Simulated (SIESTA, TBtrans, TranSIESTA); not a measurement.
# Transport through Ti chain with one C atom in line, part 2 of 2

How does Ti chain with one C atom in line carry current as the voltage rises? The current runs along the third cell vector; the first and last atoms are layers of the leads.

SIESTA 5.4.2, TranSIESTA 5.4.2 and TBtrans 5.4.2; PBE, numerical atomic orbitals (DZP), PseudoDojo norm-conserving files converted to PSML; Green functions with half-infinite leads (the session's first sound run).

So far, transmission at the Fermi level: step 4 (T(E) at 0 V, case first run) 2.40; step 6 (bias -0.3 V) 2.39. Also open channels of the lead: step 4 4.00.

**7. Self-consistent junction under bias, bias -0.6 V**

This step: PBE, numerical atomic orbitals (DZP), PseudoDojo norm-conserving files converted to PSML; open system by non-equilibrium Green functions (TranSIESTA 5.4.2).

The bias moves on to -0.6 V from the last converged density.

Input file DEV.fdf:

```
SystemLabel DEV
NumberOfAtoms 13
NumberOfSpecies 2
%block ChemicalSpeciesLabel
  1 22 Ti
  2 6 C
%endblock ChemicalSpeciesLabel
LatticeConstant 1.0 Ang
%block LatticeVectors
  9.000000 0.000000 0.000000
  0.000000 9.000000 0.000000
  0.000000 0.000000 28.698200
%endblock LatticeVectors
AtomicCoordinatesFormat Ang
%block AtomicCoordinatesAndAtomicSpecies
  4.500000 4.500000 1.150000 1
  4.500000 4.500000 3.450000 1
  4.500000 4.500000 5.750000 1
  4.500000 4.500000 8.050000 1
  4.500000 4.500000 10.350000 1
  4.500000 4.500000 12.650000 1
  4.500000 4.500000 14.349100 2
  4.500000 4.500000 16.048200 1
  4.500000 4.500000 18.348200 1
  4.500000 4.500000 20.648200 1
  4.500000 4.500000 22.948200 1
  4.500000 4.500000 25.248200 1
  4.500000 4.500000 27.548200 1
%endblock AtomicCoordinatesAndAtomicSpecies
XC.Functional GGA
XC.Authors PBE
PAO.BasisSize DZP
PAO.EnergyShift 0.01 Ry
PAO.SplitNorm 0.15
Mesh.Cutoff 300 Ry
ElectronicTemperature 300 K
Spin non-polarized
MaxSCFIterations 120
SCF.MustConverge true
SCF.DM.Tolerance 0.002
SCF.H.Tolerance 0.03 eV
TS.SCF.DM.Tolerance 0.0001
TS.SCF.H.Tolerance 3.675e-04 Ry
SCF.Mixer.Method Pulay
SCF.Mixer.Weight 0.1
SCF.Mixer.History 4
WriteMullikenPop 1
%block kgrid.MonkhorstPack
  1 0 0 0.0
  0 1 0 0.0
  0 0 6 0.0
%endblock kgrid.MonkhorstPack
%block TS.Elecs
  Left
  Right
%endblock TS.Elecs
%block TS.Elec.Left
  HS ELEC.TSHS
  DM-init bulk
  chemical-potential Left
  semi-inf-direction -A3
  electrode-position 1
  bulk true
  Eta 0.0001 eV
  Out-of-core true
  tbt.Out-of-core false
%endblock TS.Elec.Left
%block TS.Elec.Right
  HS ELEC.TSHS
  DM-init bulk
  chemical-potential Right
  semi-inf-direction +A3
  electrode-position end -1
  bulk true
  Eta 0.0001 eV
  Out-of-core true
  tbt.Out-of-core false
%endblock TS.Elec.Right
%block TS.ChemPots
  Left
  Right
%endblock TS.ChemPots
%block TS.ChemPot.Left
  mu V/2
  contour.eq
    begin
      C-Left
      T-Left
    end
%endblock TS.ChemPot.Left
%block TS.Contour.C-Left
  part circle
  from -80.0 eV + V/2 to -10 kT + V/2
  points 40
  method g-legendre
%endblock TS.Contour.C-Left
%block TS.Contour.T-Left
  part tail
  from prev to inf
  points 10
  method g-fermi
%endblock TS.Contour.T-Left
%block TS.ChemPot.Right
  mu -V/2
  contour.eq
    begin
      C-Right
      T-Right
    end
%endblock TS.ChemPot.Right
%block TS.Contour.C-Right
  part circle
  from -80.0 eV - V/2 to -10 kT - V/2
  points 40
  method g-legendre
%endblock TS.Contour.C-Right
%block TS.Contour.T-Right
  part tail
  from prev to inf
  points 10
  method g-fermi
%endblock TS.Contour.T-Right
TS.Elecs.Neglect.Principal true
TS.Contours.Eq.Pole 2.5 eV
%block TS.Contours.nEq
  neq
%endblock TS.Contours.nEq
%block TS.Contour.nEq.neq
  part line
  from -|V|/2 - 5 kT to |V|/2 + 5 kT
  delta 0.02 eV
  method mid-rule
%endblock TS.Contour.nEq.neq
SaveElectrostaticPotential true
DM.UseSaveDM true
SolutionMethod transiesta
TS.Voltage -0.6 eV
TS.SCF.dQ.Converge false
TS.Contours.nEq.Eta 0.005 eV
```

Command:

```sh
$ OMP_NUM_THREADS=1 mpirun -n 2 siesta DEV.fdf > main.scf-0.6.out
```

It took 43 s on 2 MPI ranks of Arm Neoverse V1, shared host; peak memory 0.75 GiB.

Electrostatic, mean over the points within 1.5 Å of the atoms' projections. Table of potential energy less that at 0 V, bias -0.6 V by z:

z (Å), potential energy less that at 0 V, bias -0.6 V (eV) and a bar from the least value:
```
        0     -0.300 ##
        1     -0.298 ##
        2     -0.295 ##
        3     -0.293 ##
        4     -0.292 ##
        5     -0.294 ##
        6     -0.306 #
        7     -0.340 
        8     -0.328 #
        9     -0.229 #####
       10     -0.213 #####
       11     -0.162 ########
       12     -0.217 #####
       13     -0.191 ######
       14     -0.019 ##############
       15     -0.005 ##############
       16      0.053 #################
       17      0.233 ########################
       18     -0.029 #############
       19      0.076 ##################
       20      0.282 ###########################
       21      0.362 ##############################
       22      0.350 #############################
       23      0.321 ############################
       24      0.308 ############################
       25      0.302 ###########################
       26      0.300 ###########################
       27      0.300 ###########################
       28      0.301 ###########################
```

The open region is not held to a fixed charge; it ends 0.0030 electron over neutrality, which is small. Over a third of the bias falls in the electrode layers or within 2 Å of them; a longer scattering region was not tried.

**8. Transmission and current under bias, bias -0.6 V**

This step: PBE, numerical atomic orbitals (DZP), PseudoDojo norm-conserving files converted to PSML; open system by non-equilibrium Green functions (TBtrans 5.4.2).

Input file TBT.fdf:

```
TS.Voltage -0.6 eV
%block TBT.k
  1 0 0 0.0
  0 1 0 0.0
  0 0 1 0.0
%endblock TBT.k
%block TBT.Contour.line
  from -2.0125 eV to 2.0125 eV
  delta 0.025 eV
  method mid-rule
%endblock TBT.Contour.line
TBT.T.Bulk true
TBT.DOS.Gf true
TBT.T.Eig 3
TBT.Elecs.Eta 0.0001 eV
TBT.DOS.A true
TBT.Current.Orb true
%include DEV.fdf
```

Command:

```sh
$ OMP_NUM_THREADS=1 mpirun -n 2 tbtrans TBT.fdf > main.tbt-0.6.out
```

Run time: 4.8 s. Hardware: 2 MPI ranks; peak memory 0.19 GiB.

One spin; bias -0.6 V. The transmission by energy, zero at the mean Fermi level:

```
energy (eV)  transmission
     -2.000         0.434
     -1.900         0.415
     -1.800         0.383
     -1.700         0.338
     -1.600         0.283
     -1.500         0.221
     -1.400         0.156
     -1.300         0.118
     -1.200         0.127
     -1.100         0.104
     -1.025          2.02
     -1.000          1.89
     -0.900          1.60
     -0.800          1.51
     -0.700          1.91
     -0.600          2.08
     -0.500          2.15
     -0.400          2.19
     -0.300          2.23
     -0.200          2.27
     -0.100          2.31
      0.000          2.34
      0.100          2.38
      0.200          2.41
      0.300          2.46
      0.400          2.56
      0.500          2.71
      0.575          3.02
      0.600          1.07
      0.700          1.08
      0.800          1.04
      0.900          1.00
      1.000         0.991
      1.100         0.989
      1.200         0.996
      1.300          1.00
      1.400          1.01
      1.500          1.01
      1.600          1.01
      1.700          1.02
      1.800          1.02
      1.900          1.02
      2.000          1.02
```

The current is -109 μA for both spins, so I/V is 2.35 G0. TBtrans prints one spin, half of that.

**9. Self-consistent junction under bias, bias -0.9 V**

This step: PBE, numerical atomic orbitals (DZP), PseudoDojo norm-conserving files converted to PSML; open system by non-equilibrium Green functions (TranSIESTA 5.4.2).

The bias moves on to -0.9 V from the last converged density.

DEV.fdf: that of step 7 with these lines changed.

```diff
@@ -136,3 +136,3 @@
 SolutionMethod transiesta
-TS.Voltage -0.6 eV
+TS.Voltage -0.9 eV
 TS.SCF.dQ.Converge false
```

Command:

```sh
$ OMP_NUM_THREADS=1 mpirun -n 2 siesta DEV.fdf > main.scf-0.9.out
```

Run time: 40 s. Hardware: 2 MPI ranks; peak memory 0.76 GiB.

Electrostatic, mean over the points within 1.5 Å of the atoms' projections. Potential energy less that at 0 V, bias -0.9 V against z:

z (Å), potential energy less that at 0 V, bias -0.9 V (eV) and a bar from the least value:
```
        0     -0.450 #
        1     -0.440 ##
        2     -0.428 ##
        3     -0.416 ##
        4     -0.406 ###
        5     -0.403 ###
        6     -0.421 ##
        7     -0.494 
        8     -0.493 
        9     -0.326 #####
       10     -0.214 ########
       11     -0.217 ########
       12     -0.302 ######
       13     -0.243 #######
       14     -0.017 ##############
       15      0.009 ###############
       16      0.144 ###################
       17      0.340 ########################
       18      0.031 ###############
       19      0.152 ###################
       20      0.422 ###########################
       21      0.534 ##############################
       22      0.511 #############################
       23      0.467 ############################
       24      0.448 ###########################
       25      0.439 ###########################
       26      0.438 ###########################
       27      0.441 ###########################
       28      0.447 ###########################
```

The open region is not held to a fixed charge; it ends 0.026 electron over neutrality, which is small. Over a third of the bias falls in the electrode layers or within 2 Å of them; a longer scattering region was not tried.

**10. The series together**

The runs compared:

```
bias (V)  excess charge of the open region (e)
    -0.9                                0.0261
    -0.6                               0.00298
    -0.3                              -0.00384
```

The potential energy less that at 0 V (-0.9) oscillates, so the rows of the table below give means over windows of 1 Å about each position, cut where the curve ends. Its maxima inside the range that stand out by 2 % of the span (Å: eV): 4.8: -0.402, 9.7: -0.162, 10.8: -0.206, 17.0: 0.340, 21.3: 0.540. Its minima: 7.5: -0.516, 10.3: -0.285, 12.5: -0.375, 18.4: -0.0718.

The runs together. The potential energy less that at 0 V by z; means over each step:

```
z (Å)  -0.9 (eV)  -0.6 (eV)  -0.3 (eV)
    0     -0.448     -0.299     -0.150
    1     -0.440     -0.298     -0.149
    2     -0.428     -0.295     -0.147
    3     -0.416     -0.293     -0.146
    4     -0.406     -0.292     -0.146
    5     -0.404     -0.295     -0.148
    6     -0.424     -0.307     -0.154
    7     -0.490     -0.338     -0.169
    8     -0.489     -0.326     -0.163
    9     -0.320     -0.229     -0.114
   10     -0.219     -0.217     -0.118
   11     -0.227     -0.178    -0.0890
   12     -0.308     -0.221     -0.108
   13     -0.237     -0.185    -0.0971
   14    -0.0208    -0.0224   -0.00550
   15     0.0195    0.00125     0.0217
   16      0.160     0.0722      0.134
   17      0.317      0.213     0.0890
   18     0.0583   -0.00872      0.118
   19      0.142     0.0636      0.102
   20      0.415      0.277      0.130
   21      0.531      0.359      0.169
   22      0.511      0.350      0.165
   23      0.468      0.321      0.154
   24      0.448      0.308      0.149
   25      0.440      0.302      0.148
   26      0.438      0.300      0.148
   27      0.441      0.300      0.149
   28      0.447      0.301      0.150
```

**11. Transmission and current under bias, bias -0.9 V**

This step: PBE, numerical atomic orbitals (DZP), PseudoDojo norm-conserving files converted to PSML; open system by non-equilibrium Green functions (TBtrans 5.4.2).

TBT.fdf: that of step 8 with these lines changed.

```diff
@@ -1,2 +1,2 @@
-TS.Voltage -0.6 eV
+TS.Voltage -0.9 eV
 %block TBT.k
```

Command:

```sh
$ OMP_NUM_THREADS=1 mpirun -n 2 tbtrans TBT.fdf > main.tbt-0.9.out
```

Elapsed: 4.9 s, on 2 MPI ranks; peak memory 0.2 GiB.

One spin; bias -0.9 V. Table of transmission by energy, zero at the mean Fermi level:

```
energy (eV)  transmission
     -2.000         0.390
     -1.800         0.365
     -1.600         0.282
     -1.400         0.233
     -1.200         0.193
     -1.000         0.111
     -0.875          1.84
     -0.800          1.66
     -0.600          1.67
     -0.400          2.20
     -0.200          2.22
      0.000          2.24
      0.200          2.31
      0.400          2.47
      0.600         0.998
      0.800          1.13
      1.000         0.976
      1.200         0.994
      1.400          1.01
      1.600          1.02
      1.800          1.02
      2.000          1.02
```

The current is -156 μA for both spins, so I/V is 2.24 G0. TBtrans prints one spin, half of that.

**12. Side by side**

The runs compared:

```
bias (V)  current (A, both spins)
    -0.9                 -1.56e-4
    -0.6                 -1.09e-4
    -0.3                 -5.58e-5
```

The runs together. Transmission against energy, zero at the mean Fermi level:

```
energy (eV)   -0.9   -0.6    -0.3
     -2.000  0.390  0.434   0.445
     -1.900  0.386  0.415   0.423
     -1.800  0.365  0.383   0.391
     -1.700  0.330  0.338   0.349
     -1.600  0.282  0.283   0.298
     -1.500  0.221  0.221   0.241
     -1.400  0.233  0.156   0.182
     -1.300  0.222  0.118   0.125
     -1.200  0.193  0.127  0.0754
     -1.100  0.154  0.104    1.06
     -1.000  0.111   1.89    1.23
     -0.900  0.104   1.60    1.30
     -0.875   1.84   1.57    1.31
     -0.800   1.66   1.51    1.64
     -0.700   1.55   1.91    1.84
     -0.600   1.67   2.08    1.98
     -0.500   2.19   2.15    2.09
     -0.400   2.20   2.19    2.18
     -0.300   2.21   2.23    2.25
     -0.200   2.22   2.27    2.30
     -0.100   2.23   2.31    2.35
      0.000   2.24   2.34    2.39
      0.100   2.27   2.38    2.43
      0.200   2.31   2.41    2.67
      0.300   2.37   2.46    2.63
      0.400   2.47   2.56    2.62
      0.500  0.950   2.71    2.62
      0.575  0.983   3.02    2.63
      0.600  0.998   1.07    2.64
      0.700   1.09   1.08    2.72
      0.725   1.11   1.08    2.76
      0.800   1.13   1.04    1.02
      0.900  0.967   1.00    1.02
      1.000  0.976  0.991    1.01
      1.100  0.986  0.989    1.00
      1.200  0.994  0.996   0.993
      1.300   1.00   1.00   1.000
      1.400   1.01   1.01    1.00
      1.500   1.01   1.01    1.01
      1.600   1.02   1.01    1.01
      1.700   1.02   1.02    1.02
      1.800   1.02   1.02    1.02
      1.900   1.02   1.02    1.02
      2.000   1.02   1.02    1.02
```

**13. The I-V curve, case first run**

This step: PBE, numerical atomic orbitals (DZP), PseudoDojo norm-conserving files converted to PSML; open system by non-equilibrium Green functions (SIESTA post-processed).

The currents of all voltages are gathered, beside the estimate that a fixed zero-bias T(E) would give.

Table of current through one cell, both spins by bias:

```
bias (V)  self-consistent (μA)  from the zero-bias transmission (μA)
   0.000                     0                                     0
  -0.300                 -55.8                                 -57.4
  -0.600                  -109                                  -114
  -0.900                  -156                                  -170
```

**14. The junction at zero bias: eta = 0.001 and pseudo = "dojo-sr-pbe-0.5-standard"**

This step: PBE, numerical atomic orbitals (DZP), PseudoDojo norm-conserving files converted to PSML; open system by non-equilibrium Green functions (TranSIESTA 5.4.2).

Changed here: eta 0.001 eV, files dojo-sr-pbe-0.5-standard. The broadening keeps the self-energies finite; too much of it smears T(E).

DEV.fdf: that of step 9 with these lines changed.

```diff
@@ -37,3 +37,3 @@
 Spin non-polarized
-MaxSCFIterations 120
+MaxSCFIterations 200
 SCF.MustConverge true
@@ -42,6 +42,6 @@
 TS.SCF.DM.Tolerance 0.0001
-TS.SCF.H.Tolerance 3.675e-04 Ry
+TS.SCF.H.Tolerance 2.205e-04 Ry
 SCF.Mixer.Method Pulay
 SCF.Mixer.Weight 0.1
-SCF.Mixer.History 4
+SCF.Mixer.History 10
 WriteMullikenPop 1
@@ -63,3 +63,3 @@
   bulk true
-  Eta 0.0001 eV
+  Eta 0.001 eV
   Out-of-core true
@@ -74,3 +74,3 @@
   bulk true
-  Eta 0.0001 eV
+  Eta 0.001 eV
   Out-of-core true
@@ -136,3 +136,3 @@
 SolutionMethod transiesta
-TS.Voltage -0.9 eV
+TS.Voltage 0 eV
 TS.SCF.dQ.Converge false
```

Command:

```sh
$ OMP_NUM_THREADS=1 mpirun -n 2 siesta DEV.fdf > main.v0.scf0.out
```

Elapsed: 67 s, on 2 MPI ranks; peak memory 0.76 GiB.

This step gave:

```yaml
excess_charge_of_the_open_region: -0.00493 e
```

The open region is not held to a fixed charge; it ends 0.0049 electron under neutrality, which is small. The largest force on an atom between the electrode layers and over 3 Å from them is 4.0 eV/Å, so this geometry lies far from its minimum at this level.

**15. Transmission at zero bias: eta = 0.001 and pseudo = "dojo-sr-pbe-0.5-standard"**

This step: PBE, numerical atomic orbitals (DZP), PseudoDojo norm-conserving files converted to PSML; open system by non-equilibrium Green functions (TBtrans 5.4.2).

TBT.fdf: that of step 11 with these lines changed.

```diff
@@ -1,2 +1,2 @@
-TS.Voltage -0.9 eV
+TS.Voltage 0 eV
 %block TBT.k
@@ -14,3 +14,3 @@
 TBT.T.Eig 3
-TBT.Elecs.Eta 0.0001 eV
+TBT.Elecs.Eta 0.001 eV
 TBT.DOS.A true
```

Command:

```sh
$ OMP_NUM_THREADS=1 mpirun -n 2 tbtrans TBT.fdf > main.v0.tbt0.out
```

It took 4.3 s on 2 MPI ranks; peak memory 0.2 GiB.

Numbers from this step:

| Item | Value |
| --- | --- |
| transmission at the Fermi level | 2.396 |
| open channels of the lead | 3.984 |
| conductance | 2.450 G₀ |
| thermopower | -4.819 μV/K |

One spin. Transmission against energy, zero at the Fermi level:

```
energy (eV)  transmission
     -2.000         0.455
     -1.900         0.432
     -1.800         0.399
     -1.700         0.357
     -1.600         0.306
     -1.500         0.249
     -1.400         0.190
     -1.300         0.476
     -1.200         0.853
     -1.100          1.04
     -1.000          1.20
     -0.900          1.47
     -0.800          1.67
     -0.700          1.84
     -0.600          1.97
     -0.500          2.08
     -0.400          2.17
     -0.300          2.24
     -0.200          2.30
     -0.100          2.35
      0.000          2.40
      0.100          2.61
      0.200          2.62
      0.300          2.62
      0.325          2.62
      0.400          2.62
      0.500          2.61
      0.600          2.59
      0.700          2.56
      0.800          2.50
      0.900          1.02
      1.000          1.01
      1.100          1.01
      1.200          1.00
      1.300          1.00
      1.400          1.00
      1.500          1.01
      1.600          1.01
      1.700          1.01
      1.800          1.02
      1.900          1.02
      2.000          1.02
```

The conductance is 2.45 G0, within 0.5 % of that of the case first run.

**16. Current against voltage, case eta 0.001 eV, files …**

This step: PBE, numerical atomic orbitals (DZP), PseudoDojo norm-conserving files converted to PSML; open system by non-equilibrium Green functions (SIESTA post-processed).

Current through one cell, both spins against bias:

```
bias (V)  self-consistent (μA)  from the zero-bias transmission (μA)
   0.000                     0                                     0
  -0.300                 -55.7                                 -57.3
  -0.600                  -110                                  -114
```

**17. Outcome**

| Property | Result |
| --- | --- |
| conductance, first run | 2.45 G₀ |
| conductance, eta 0.001 eV, files dojo-sr-pbe-0.5-standard | 2.45 G₀ |
| current at -0.9 V, first run | -156 μA |
| current at -0.6 V, eta 0.001 eV, files dojo-sr-pbe-0.5-standard | -110 μA |

What this shows: The junction conducts 2.45 G0 at zero bias and carries -156 μA at -0.9 V. In the case first run the junction passes 51 % of what the lead's channels allow (their thermal mean is 4.76). At -0.9 V the self-consistent current is 0.92 times what the zero-bias transmission gives. The geometry stands as built, unrelaxed; at zero bias the first case bears forces up to 4.0 eV/Å on atoms away from the electrode layers. No spin polarisation was allowed, although thin structures of Ti can carry moments. A band edge of the lead lies within 0.04 eV of the Fermi level in the cases first run and eta 0.001 eV, files dojo-sr-pbe-0.5-standard, so small shifts move those values. The leads are evenly spaced chains of single atoms, an idealisation: real ones can dimerise or buckle, and some carry moments. Of the session's 18 records, 5 are not shown: repeated electrode runs and relaxations, cycles of the same form as earlier ones, some side tests of settings, or summaries that rest on unsound runs.

[Logs are printed without paths, hosts, clocks, repeated set-up lines and the standing remarks that a program may print on its own settings, such as how far it seeks lower states.]

[Hosts, paths, dates, database ids (printed as entryN), source tags and the programs' standing remarks are cut or masked in the printed files.]
